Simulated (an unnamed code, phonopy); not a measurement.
## BaY (hypothetical): pressure against volume, fitted and tested on a withheld row

System: BaY (hypothetical), 1 Ba and 1 Y in the cell, space group Pm-3m. From the study “BaY (hypothetical, Pm-3m): phonons against volume”.

Method: DFT PBE, scalar-relativistic, plane waves, PAW (unnamed code). Settings shared by all rows: cutoff 420 eV. Imaginary modes appear at V/V0 = 0.97, 0.985, 1, 1.015, 1.03 and 1.05, so too few stable volumes remain for a free-energy fit. In a metal soft modes also hang on the k-mesh and the smearing, which were not converged here.

Computed values, one withheld:

| volume (Å³/atom) | pressure (GPa) |
| --- | --- |
| 41.854 | 0.602 |
| 42.501 | 0.291 |
| 43.148 | 0.000 |
| 43.796 | -0.272 |
| 44.443 | -0.526 |
| 45.306 | ? |

**Question.** What pressure should the row at volume = 45.306 Å³/atom hold? Fit a suitable law to the other rows.

**Law.** The bulk modulus is B = −dP/d ln V, and it changes with volume, so the pressure is fitted as a parabola in u = ln(V/43.796). In symbols, P = c0 + c1 u + c2 u², with pressure in GPa.

**Fit.** Least squares on 5 rows gives c0 = -0.27224, c1 = -17.7796 and c2 = 32.9514.

| volume (Å³/atom) | u | computed | fit | computed − fit |
| --- | --- | --- | --- | --- |
| 41.854 | -0.045355 | 0.602 | 0.6019 | 0.0001 |
| 42.501 | -0.030015 | 0.291 | 0.2911 | -0.0001 |
| 43.148 | -0.014906 | 0.000 | 0.0001 | -0.0001 |
| 43.796 | 0 | -0.272 | -0.2722 | 0.0002 |
| 44.443 | 0.014665 | -0.526 | -0.5259 | -0.0001 |

At V = 43.796, where u = 0, the slope gives B = −dP/d ln V = 17.8 GPa. The fit crosses zero pressure at u = -0.0149, V = 43.15 Å³/atom.

**Prediction.** At volume = 45.306 Å³/atom, u = 0.033897, so the law predicts -0.8371 GPa. The computed value is -0.841 GPa, 0.0039 below the prediction (0.5 % of it). The row lies beyond the fitted rows, so this is an extrapolation. The miss is 29 times the rms residual of the fit, 0.0001.

Measured cost of this study's runs, whether or not they are used above (unnamed code, PBE, BaY, 2 atoms, cutoff 420 eV), all on 4 threads of Arm Neoverse V1, shared host:

| run | k-mesh | q-mesh | runs | wall time |
| --- | --- | --- | --- | --- |
| SCF | 4×4×4 | – | 1 | 1 s |
| cell relaxation | 10×10×10 | – | 2 | 2.7 to 6.7 s each |
| cell relaxation | 12×12×12 | – | 1 | 6.9 s |
| DFPT phonons | 12×12×12 | 4×4×4 | 6 | 8.7 to 9.6 min each |
| SCF | 12×12×12 | – | 5 | 1.7 to 2.1 s each |

[Hosts, paths, dates, database ids (printed as entryN), source tags and the programs' standing remarks are cut or masked in the printed files.]

[A step with changed settings may run another functional than the one named; its input shows which.]
